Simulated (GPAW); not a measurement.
# Calculated records

Some values are withheld and marked by numbers in brackets.

### Screening of a field by Si/Hf(0001)

The cell holds 5 atoms: 4 Hf and 1 Si. Its edges and angles: a = 3.200 Å, b = 3.200 Å, c = 24.135 Å, α = 90.0°, β = 90.0°, γ = 60.0°. Vacuum lies along c.

```
method                                         : GPAW, PAW setups; slab in vacuum (and 2 further levels or steps)
program                                        : GPAW 26.7.0
settings of one run                            : mode pw, cutoff 400 eV, PBE, k mesh (11, 11), fermi-dirac smearing, smearing width 0.1 eV, nbands 200, dipole on, probe 4.8 Å
cost                                           : 9 runs, 3.1 h in all on 1 thread of Arm Neoverse V1, shared host (the runs of this entry)
notes                                          : The in-plane lattice was kept as typed, which isn’t the functional’s own and leaves some strain; spin-orbit coupling and temperature are left out.
work function, upper and lower face            : 5.135 and 4.369 eV
dipole along the normal                        : -0.0379 e Å
induced dipole per field                       : [1]
out-of-plane polarisability per area, α/(ε0 A) : 13.7 Å
```

**Question.** What are the withheld values?

[1] induced dipole per field (Si/Hf(0001)): 0.674 e Å per V/Å. The field induces 0.674 e Å per V/Å, a polarisable thickness α/(ε0 A) of 13.7 Å beside 9.84 Å between the outermost nuclei. A perfect conductor would give the distance between its two image planes; a dielectric of thickness t gives t(1 - 1/ε).

[Logs are printed without paths, hosts, clocks, repeated set-up lines and the standing remarks that a program may print on its own settings, such as how far it seeks lower states.]

[Hosts, paths, dates, database ids (printed as entryN), source tags and the programs' standing remarks are cut or masked in the printed files.]
